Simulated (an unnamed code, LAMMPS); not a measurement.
# A ladder of settings on ionic liquid ethylpyridinium formate at 400 K (176 atoms), part 2 of 3

One fixed geometry of ionic liquid ethylpyridinium formate at 400 K (176 atoms) is solved on a ladder of settings. A setting counts as converged where the r.m.s. difference of forces stays under 1 % of the r.m.s. force.

unnamed code; Kohn-Sham DFT, PBE+D4, PAW (set soft_2), plane waves.

The cell: 64 C, 8 N, 88 H and 16 O. The network of contacts between molecules at the start is that of the classical potential that made the cell. The density was typed from a rule of thumb and may lie off the real one at this temperature. Only the Γ point is sampled, in a cell whose shortest periodic width is 12 Å.

So far. Step 4 (Own harder PAW set (930 eV)): Forces differ from the reference by 5.5 meV/Å r.m.s., 0.55 % of their size. It took 37 s and 14 cycles; the reference's time can't be set against it, since the two runs asked for unlike analyses.

**5. Cutoff 250 eV**

The basis is cut, and this run measures the price in accuracy. It goes from 420 to 250 eV.

This step: Kohn-Sham DFT, PBE+D4, PAW (set soft_2), plane waves (unnamed code).

The input, input.yaml:

```yaml
crystal:
  lattice:
    - [12.35495, 0.0, 0.0]
    - [0.0, 12.35495, 0.0]
    - [0.0, 0.0, 12.35495]
  atoms:
    [... the 176 atom lines of step 3 ...]
kpoints:
  mp_grid: { grid: [1, 1, 1] }
hamiltonian:
  xc: pbe
  dispersion: d4
scf:
  occupations: { method: gaussian, width: 0.05 }
output:
  forces: true
  stress: true
  populations: true
  dos:
    method: { smearing: { sigma: 0.08 } }
    de: 0.1
    projected: { site_lists: { C: [C], H: [H], "N": ["N"], O: [O] } }
  eigenvalues: true
basis:
  ecutwfc: "250 eV"
```

Command:

```bash
dft run input.yaml --threads 8 --pin off --max-ram 15872MiB --backend cpu --events-out ev --progress --plain --runs-dir out
```

Numbers of over 12 decimals in the logs are rounded to 6 here.

What it wrote:

```text
Warning: basis.ecutwfc = 250 eV is below the records' recommended 420 eV, and the density's cutoff is lower with it unless basis.ecutrho_ratio is high enough to keep the records' density cutoff: compare with a run at a higher cutoff
[...]
Crystal: 176 atoms, lattice volume = 1885.919 Å³
Basis set: ecut = 250 eV, 16879 PW (Γ), exchange–correlation on 128×128×128 points (8 copies of the dense FFT grid, shifted against one another)
Bands: 416, of which v1, the nominal top of the filled ones, is band 240 counted from 1 (239 counted from 0)
Symmetry: 1 space group operations
[...]
k-points: 1
[...]
SCF iter   1: F=—  HF=-29526.376990 eV  |F-HF|=—  |Δ(HF+E_count)|=         —  Δρ=2.79e-2  dr2=6.30e0  ethr=1.77e-3  ⟨swp⟩=5.0  Hψ=1681  notcnv=0  defer=154
[...]
SCF iter  12: F=-29525.096480 eV  HF=-29525.096480 eV  |F-HF|=8.15e-10  |Δ(HF+E_count)|=   4.56e-8  Δρ=1.07e-6  dr2=2.09e-8  ethr=2.08e-11  ⟨swp⟩=17.0  Hψ=2782  notcnv=0
SCF 1 converged in 12 iterations: F = -29525.096480 eV  dr2 = 2.09e-8
[...]
SCF converged after 12 iterations
Free energy (F): -29525.096480 eV
[...]
Internal energy: -29525.096480 eV  (E = F + TS)
E sigma→0 (E₀):  -29525.096480 eV
Fermi energy:    1.223510 eV
[...]
--- Forces (eV/Å), atoms counted from 1 ---
  atom   1  C      0.31339499    -0.20153500     2.18662141
  atom   2  C     -0.48852431     1.25079502     0.52074549
  atom   3  N      0.46820425    -0.67252811     0.91915977
  atom   4  C     -1.17403200    -0.90773382     1.87224977
  atom   5  C      1.03867613    -0.67097356     0.12942863
  atom   6  C      1.37305760    -0.23066856    -1.31537009
  atom   7  C     -1.71445581     0.85775437     1.37197800
  atom   8  C      0.96020706     0.07108123    -1.49680562
  atom   9  H     -0.94127781     0.19407266    -0.49020638
  atom  10  H     -0.04263720    -0.14362216    -1.65051771
  atom  11  H      0.24574489    -0.06296558     0.44541411
  atom  12  H     -0.02112549    -0.19617844    -1.06892346
  atom  13  H      0.62204933    -1.15163635     0.07338850
  atom  14  H     -0.54102517     1.11348577    -0.36388117
[...]
atom 175  O     -0.19427501     0.06632885     0.53147379
  atom 176  H     -0.22937388     0.36176932     0.18775845
  max |Σ_I F_I| component: 2.76e-4 eV/Å
--- Stress (GPa, compression-positive) ---
        5.177044      -1.154188      -0.271858
       -1.154188       1.370642       0.040822
       -0.271858       0.040823       4.869470
  P = ⅓ Tr σ = 3.8057 GPa (38.057 kbar)
--- Band table (eV) ---
[...]
--- Löwdin populations: 176 sites ---
  site symbol       q [e]
     0      C      4.4797
     1      C      4.1635
     2      N      4.9030
[...]
175      H      0.9840
  spilling = 0.013920 (of n_electrons = 480.000000)
```

Elapsed: 6.5 s, on 8 threads of Intel Xeon 6975P-C (Granite Rapids), shared host; peak memory 1.4 GiB.

The program notes that the cutoff lies under the one recommended for these potentials.

Forces differ from the reference by 214 meV/Å r.m.s., 21 % of their size, far over a tolerance of 1 %; the energy by +469 meV/atom, the pressure by +2.4 GPa and the gap by +0.058 eV. The setting is coarser than the default on purpose.

**6. RPW86 exchange with PBE correlation+rVV10**

The model changes to rPW86 exchange with PBE correlation+rVV10: the semilocal functional is swapped along with the treatment of dispersion, so the differences belong to both.

This step: Kohn-Sham DFT, rPW86 exchange with PBE correlation+rVV10, PAW (set soft_2), plane waves (unnamed code).

input.yaml, the sections that differ from step 5:

```yaml
hamiltonian:
  xc: { exchange: rpw86, correlation: pbe }
  dispersion: rvv10
output:
  forces: true
  stress: true
  populations: true
  dos:
    method: { smearing: { sigma: 0.1 } }
    de: 0.1
    projected: { site_lists: { C: [C], H: [H], "N": ["N"], O: [O] } }
  eigenvalues: true
# crystal, kpoints, scf: as in step 5
# basis: removed
```

What it wrote:

```text
[...]
Crystal: 176 atoms, lattice volume = 1885.919 Å³
Basis set: ecut = 420 eV, 37073 PW (Γ), exchange–correlation on 192×192×192 points (8 copies of the dense FFT grid, shifted against one another)
Bands: 416, of which v1, the nominal top of the filled ones, is band 240 counted from 1 (239 counted from 0)
Symmetry: 1 space group operations
[...]
k-points: 1
[... 5 lines on functional and potentials left out ...]
rVV10 density: all electrons in the spheres
[...]
SCF iter   1: F=—  HF=-29920.631042 eV  |F-HF|=—  |Δ(HF+E_count)|=         —  Δρ=9.97e-3  dr2=3.09e0  ethr=1.77e-3  ⟨swp⟩=5.0  Hψ=1690  notcnv=0  defer=153
[...]
SCF iter  11: F=—  HF=-29919.605512 eV  |F-HF|=—  |Δ(HF+E_count)|=   3.80e-7  Δρ=2.82e-6  dr2=1.48e-7  ethr=1.18e-10  ⟨swp⟩=3.0  Hψ=490  notcnv=0  defer=168
SCF iter  12: F=-29919.605513 eV  HF=-29919.605513 eV  |F-HF|=2.31e-8  |Δ(HF+E_count)|=   7.36e-8  Δρ=1.13e-6  dr2=2.18e-8  ethr=2.08e-11  ⟨swp⟩=20.0  Hψ=2761  notcnv=0
SCF 1 converged in 12 iterations: F = -29919.605513 eV  dr2 = 2.18e-8
[...]
SCF converged after 12 iterations
Free energy (F): -29919.605513 eV
[...]
Internal energy: -29919.605513 eV  (E = F + TS)
E sigma→0 (E₀):  -29919.605513 eV
Fermi energy:    1.025317 eV
[...]
Σ components = -29919.605513   (vs F -29919.605513, Δ=0.00e0)
--- Forces (eV/Å), atoms counted from 1 ---
  atom   1  C      0.41627602    -0.07712321     2.33198800
  atom   2  C     -0.27350976     1.23781671     0.33576153
  atom   3  N      0.52693367    -0.79572943     0.87196434
  atom   4  C     -1.18541044    -0.73140223     1.53675011
[...]
atom 176  H     -0.37588756     0.46791059     0.16979821
  max |Σ_I F_I| component: 1.47e-4 eV/Å
--- Stress (GPa, compression-positive) ---
        3.169311      -0.811735      -0.019295
       -0.811737      -0.305480      -0.007662
       -0.019298      -0.007660       2.665100
  P = ⅓ Tr σ = 1.8430 GPa (18.430 kbar)
--- Band table (eV) ---
[...]
--- Löwdin populations: 176 sites ---
  site symbol       q [e]
     0      C      4.4613
     1      C      4.1539
     2      N      4.8967
[...]
175      H      0.9872
  spilling = 0.014082 (of n_electrons = 480.000000)
```

The job ended after 17 s (8 threads; peak memory 3.1 GiB).

Keys that differ from the reference: hamiltonian.dispersion = "rvv10", hamiltonian.xc removed, hamiltonian.xc.correlation = "pbe" and hamiltonian.xc.exchange = "rpw86".

Forces differ from the reference by 100 meV/Å r.m.s., 9.9 % of their size; the pressure by +0.40 GPa and the gap by +0.071 eV.

**7. Functional RPBE+D4**

This functional strengthens the gradient correction of exchange, which tends to weaken binding against PBE. Besides, the parameters of the dispersion term change with the functional.

This step: Kohn-Sham DFT, RPBE+D4, PAW (set soft_2), plane waves (unnamed code).

input.yaml, the sections that differ from step 6:

```yaml
hamiltonian:
  xc: rpbe
  dispersion: d4
output:
  forces: true
  stress: true
  populations: true
  dos:
    method: { smearing: { sigma: 0.15 } }
    de: 0.1
    projected: { site_lists: { C: [C], H: [H], "N": ["N"], O: [O] } }
  eigenvalues: true
# crystal, kpoints, scf: as in step 6
```

What it wrote:

```text
[...]
Crystal: 176 atoms, lattice volume = 1885.919 Å³
Basis set: ecut = 420 eV, 37073 PW (Γ), exchange–correlation on 180×180×180 points (8 copies of the dense FFT grid, shifted against one another)
Bands: 416, of which v1, the nominal top of the filled ones, is band 240 counted from 1 (239 counted from 0)
Symmetry: 1 space group operations
[...]
k-points: 1
[...]
SCF iter   1: F=—  HF=-29760.282429 eV  |F-HF|=—  |Δ(HF+E_count)|=         —  Δρ=9.25e-3  dr2=3.27e0  ethr=1.77e-3  ⟨swp⟩=5.0  Hψ=1695  notcnv=0  defer=151
[...]
SCF iter  10: F=—  HF=-29759.183618 eV  |F-HF|=—  |Δ(HF+E_count)|=   7.05e-8  Δρ=5.42e-6  dr2=4.70e-7  ethr=1.04e-9  ⟨swp⟩=3.0  Hψ=484  notcnv=0  defer=168
SCF iter  11: F=-29759.183618 eV  HF=-29759.183618 eV  |F-HF|=3.23e-8  |Δ(HF+E_count)|=   1.98e-7  Δρ=2.34e-6  dr2=9.67e-8  ethr=2.08e-11  ⟨swp⟩=18.0  Hψ=2991  notcnv=0
SCF 1 converged in 11 iterations: F = -29759.183618 eV  dr2 = 9.67e-8
[...]
SCF converged after 11 iterations
Free energy (F): -29759.183618 eV
[...]
Internal energy: -29759.183618 eV  (E = F + TS)
E sigma→0 (E₀):  -29759.183618 eV
Fermi energy:    1.329365 eV
[...]
Σ components = -29759.183618   (vs F -29759.183618, Δ=0.00e0)
--- Forces (eV/Å), atoms counted from 1 ---
  atom   1  C      0.45542240    -0.08305689     2.28551155
  atom   2  C     -0.20761103     1.25306265     0.32303126
  atom   3  N      0.53206101    -0.82873695     0.87515962
  atom   4  C     -1.29957624    -0.70327486     1.58036195
[...]
atom 176  H     -0.39840848     0.48464417     0.18040074
  max |Σ_I F_I| component: 1.60e-4 eV/Å
--- Stress (GPa, compression-positive) ---
        3.335413      -0.779935       0.027302
       -0.779935      -0.093702      -0.016867
        0.027301      -0.016867       2.805313
  P = ⅓ Tr σ = 2.0157 GPa (20.157 kbar)
--- Band table (eV) ---
[...]
--- Löwdin populations: 176 sites ---
  site symbol       q [e]
     0      C      4.4630
     1      C      4.1552
     2      N      4.8993
[...]
175      H      0.9866
  spilling = 0.014558 (of n_electrons = 480.000000)
```

It took 10 s on 8 threads; peak memory 2.7 GiB.

Forces differ from the reference by 91 meV/Å r.m.s., 9.0 % of their size; the pressure by +0.57 GPa and the gap by -0.051 eV.

**8. Other settings**

Changed here: basis.xc_grid = 3, scf.mixing.algorithm = "msr1", scf.mixing.beta = 0.1 and scf.mixing.ndim = 4.

This step: Kohn-Sham DFT, PBE+D4, PAW (set soft_2), plane waves (unnamed code).

input.yaml, the sections that differ from step 7:

```yaml
hamiltonian:
  xc: pbe
  dispersion: d4
scf:
  occupations: { method: gaussian, width: 0.05 }
  mixing: { algorithm: msr1, beta: 0.1, ndim: 4 }
output:
  forces: true
  stress: true
  populations: intrinsic
  dos:
    method: { smearing: { sigma: 0.15 } }
    de: 0.1
    projected: { site_lists: { C: [C], H: [H], "N": ["N"], O: [O] } }
  eigenvalues: true
basis:
  xc_grid: 3
# crystal, kpoints: as in step 7
```

What it wrote:

```text
[...]
Crystal: 176 atoms, lattice volume = 1885.919 Å³
Basis set: ecut = 420 eV, 37073 PW (Γ), exchange–correlation on 270×270×270 points (27 copies of the dense FFT grid, shifted against one another)
Bands: 416, of which v1, the nominal top of the filled ones, is band 240 counted from 1 (239 counted from 0)
Symmetry: 1 space group operations
[...]
k-points: 1
[...]
SCF iter   1: F=—  HF=-29608.525501 eV  |F-HF|=—  |Δ(HF+E_count)|=         —  Δρ=7.82e-3  dr2=2.76e0  ethr=1.77e-3  ⟨swp⟩=5.0  Hψ=1692  notcnv=0  defer=153
[...]
SCF iter  12: F=—  HF=-29607.582360 eV  |F-HF|=—  |Δ(HF+E_count)|=   5.56e-9  Δρ=4.04e-6  dr2=2.67e-7  ethr=2.04e-10  ⟨swp⟩=2.0  Hψ=478  notcnv=0  defer=168
SCF iter  13: F=-29607.582360 eV  HF=-29607.582360 eV  |F-HF|=2.34e-8  |Δ(HF+E_count)|=   1.97e-8  Δρ=1.45e-6  dr2=4.34e-8  ethr=2.08e-11  ⟨swp⟩=17.0  Hψ=2865  notcnv=0
SCF 1 converged in 13 iterations: F = -29607.582360 eV  dr2 = 4.34e-8
[...]
SCF converged after 13 iterations
Free energy (F): -29607.582360 eV
[...]
Internal energy: -29607.582360 eV  (E = F + TS)
E sigma→0 (E₀):  -29607.582360 eV
Fermi energy:    1.170772 eV
[...]
Σ components = -29607.582360   (vs F -29607.582360, Δ=0.00e0)
--- Forces (eV/Å), atoms counted from 1 ---
  atom   1  C      0.52392188     0.05545143     2.34667622
  atom   2  C     -0.15413229     1.08595093     0.15099580
  atom   3  N      0.50939761    -0.83271056     0.82996918
  atom   4  C     -1.27438666    -0.56824671     1.39199160
[...]
atom 176  H     -0.39930027     0.48314140     0.17123845
  max |Σ_I F_I| component: 3.57e-5 eV/Å
--- Stress (GPa, compression-positive) ---
        2.737825      -0.700227       0.022560
       -0.700227      -0.614939      -0.021977
        0.022559      -0.021977       2.214972
  P = ⅓ Tr σ = 1.4460 GPa (14.460 kbar)
--- Band table (eV) ---
[...]
--- intrinsic populations: 176 sites ---
  site symbol       q [e]
     0      C      4.5531
     1      C      4.2259
     2      N      4.9455
[...]
175      H      1.0041
  spilling = 0.000000 (of n_electrons = 480.000000)
```

The job ended after 12 s (8 threads; peak memory 3.1 GiB; 83 s of CPU time).

Forces differ from the reference by 0.01 meV/Å r.m.s., 0.001 % of their size, well within a tolerance of 1 %.

**9. The ladder side by side**

Each row is set against the plane-wave reference (Kohn-Sham DFT, PBE+D4, PAW (set soft_2), plane waves; r.m.s. force component 1.01 eV/Å). Energies are set beside the reference only for runs with its functional, potentials and electron count. The program adds a Pulay correction for the finite basis to its stress, so pressure follows the cutoff otherwise than in a code without one. Times are for 8 threads of Intel Xeon 6975P-C (Granite Rapids), shared host. The reference's time includes grids, which some other runs skip.

| run | Δ force, r.m.s. (meV/Å) | share of r.m.s. force (%) | Δ energy (meV/atom) | Δ pressure (GPa) | Δ gap (eV) | cycles | time | host memory (GiB) |
| --- | --- | --- | --- | --- | --- | --- | --- | --- |
| reference | - | - | - | - | - | 12 | 12 s | 2.6 |
| own harder PAW set (930 eV) | 5.50 | 0.547 | - | -0.0156 | 8.0e-4 | 14 | 37 s | 8.0 |
| cutoff 250 eV | 214 | 21.3 | 469 | 2.36 | 0.0584 | 12 | 6.5 s | 1.4 |
| rPW86 exchange with PBE correlation+rVV10 | 99.6 | 9.91 | - | 0.397 | 0.0713 | 12 | 17 s | 3.1 |
| functional RPBE+D4 | 90.9 | 9.04 | - | 0.570 | -0.0508 | 11 | 10 s | 2.7 |
| basis.xc_grid = 3, scf.mixing.algorithm = "msr1", scf.mixing.beta = 0.1 and scf.mixing.ndim = 4 | 0.01 | 0.001 | -0.0034 | 0 | -1.0e-4 | 13 | 12 s | 3.1 |

**10. The reference in detail**

With the settings judged, the reference run is read for its physics.

Neighbours are counted within 1.34 Å (H-C), 1.85 Å (C-C), 1.68 Å (C-O), 1.79 Å (C-N).

Length of the force by element and coordination:

| element | coordination | atoms | mean length of the force (eV/Å) | spread | least | most |
| --- | --- | --- | --- | --- | --- | --- |
| C | all | 64 | 2.11 | 0.957 | 0.431 | 5.35 |
| C | 3 | 48 | 2.20 | 1.00 | 0.431 | 5.35 |
| C | 4 | 16 | 1.83 | 0.736 | 0.864 | 3.06 |
| H | all | 88 | 1.07 | 0.540 | 0.160 | 2.60 |
| N | all | 8 | 1.83 | 0.724 | 1.05 | 3.28 |
| O | all | 16 | 1.29 | 0.650 | 0.603 | 2.96 |

Löwdin charges by element and coordination (they lack the spilled electrons, 0.038 e an atom on average):

| element | coordination | atoms | mean charge (e) | spread | least | most |
| --- | --- | --- | --- | --- | --- | --- |
| C | all | 64 | -0.047 | 0.228 | -0.477 | 0.438 |
| C | 3 | 48 | 0.0375 | 0.18 | -0.124 | 0.438 |
| C | 4 | 16 | -0.300 | 0.156 | -0.477 | -0.115 |
| H | all | 88 | 0.201 | 0.0529 | 0.0044 | 0.258 |
| N | all | 8 | 0.113 | 0.0107 | 0.0935 | 0.129 |
| O | all | 16 | -0.551 | 0.0115 | -0.581 | -0.535 |

Density of states as counts of states in windows of 1 eV (from the Fermi level), total and the larger projections:

| from (eV) | to (eV) | total | C p | H s | O p | N p |
| --- | --- | --- | --- | --- | --- | --- |
| -10 | -9 | 29.7 | 17.7 | 4.7 | 0.9 | 2.2 |
| -9 | -8 | 39.0 | 17.2 | 8.4 | 2.3 | 4.4 |
| -8 | -7 | 40.7 | 24.5 | 8.6 | 0.4 | 4.8 |
| -7 | -6 | 33.6 | 17.9 | 6.3 | 6.4 | 0.5 |
| -6 | -5 | 71.5 | 37.1 | 11.9 | 16.4 | 1.7 |
| -5 | -4 | 42.3 | 23.3 | 9.2 | 6.1 | 2.6 |
| -4 | -3 | 24.1 | 20.7 | 1.2 | 0.4 | 1.6 |
| -3 | -2 | 0.0 | 0.0 | 0.0 | 0.0 | 0.0 |
| -2 | -1 | 32.1 | 0.6 | 1.4 | 29.4 | 0.0 |
| -1 | 0 | 15.9 | 0.4 | 1.8 | 13.3 | 0.0 |
| 0 | 1 | 10.3 | 7.3 | 0.2 | 0.1 | 2.3 |
| 1 | 2 | 18.6 | 16.0 | 0.2 | 0.2 | 1.3 |
| 2 | 3 | 3.3 | 2.9 | 0.1 | 0.0 | 0.0 |
| 3 | 4 | 15.4 | 3.4 | 4.9 | 1.4 | 0.1 |
| 4 | 5 | 41.8 | 12.7 | 9.4 | 4.0 | 0.5 |

Between -23 and -10 eV lie 151 more states.

The levels nearest the highest filled one (over half full), pooled over k-points and spins:

| level less the highest filled one (eV) | occupation |
| --- | --- |
| -0.271 | 2 |
| -0.174 | 2 |
| -0.141 | 2 |
| -0.0901 | 2 |
| -0.0708 | 2 |
| 0 | 2 |
| 1.07 | 0 |
| 1.33 | 0 |
| 1.38 | 0 |
| 1.42 | 0 |
| 1.56 | 0 |
| 1.59 | 0 |

Electrostatic potential energy in the ab plane at fractional z = 0.210, with atoms of C and H and N and O within 0.2 Å of it. With pseudopotentials it is smooth inside the atoms' cores, unlike the true potential.

Ten even steps from '0' (-45 eV) to '9' (7 eV), each cell a mean:
```
99986203300388999999988767767899999
99998535400488999999999988763368999
99999888877889999999999999840025689
99999999999999999999999999863353279
99999999999999999657999999998888899
99999999999999997102799999999999999
99889999999999999535899999999999999
98878887778999999999999999999999999
99998872027899999999999999999999999
99999973137888999999999999999999999
99999998788888899999999999999999999
99999999999999999999999999999999999
99999999999999999999999999999999999
99999999999999999546999999988889999
99999999999999996002899986742478999
88999999999999997115999951430278999
43576689999999872005899988876788887
00130038999994111015689999998888885
32440038999993015777579999998878887
88887789999998779999999999998427999
99999999999999999999999999999778999
99999999999999999999999989999999999
99988899999999999999998656899999999
99962677877889999999987314788999999
```
Columns run along a (12.4 Å; values clipped at the 3rd and 97th percentile), rows up along b (12.4 Å). Atoms in or near the plane, at fractional coordinates: C at (0.03, 0.26), C at (0.14, 0.24), H at (0.72, 0.35), H at (0.85, 0.18), C at (0.82, 0.89), H at (0.91, 0.85), N at (0.28, 0.95), O at (0.52, 0.39), C at (0.50, 0.29), O at (0.41, 0.24).

(Part 2 of 3 ends here.)

[Logs are printed without paths, hosts, clocks, repeated set-up lines and the standing remarks that a program may print on its own settings, such as how far it seeks lower states.]

[Hosts, paths, dates, database ids (printed as entryN), source tags and the programs' standing remarks are cut or masked in the printed files.]
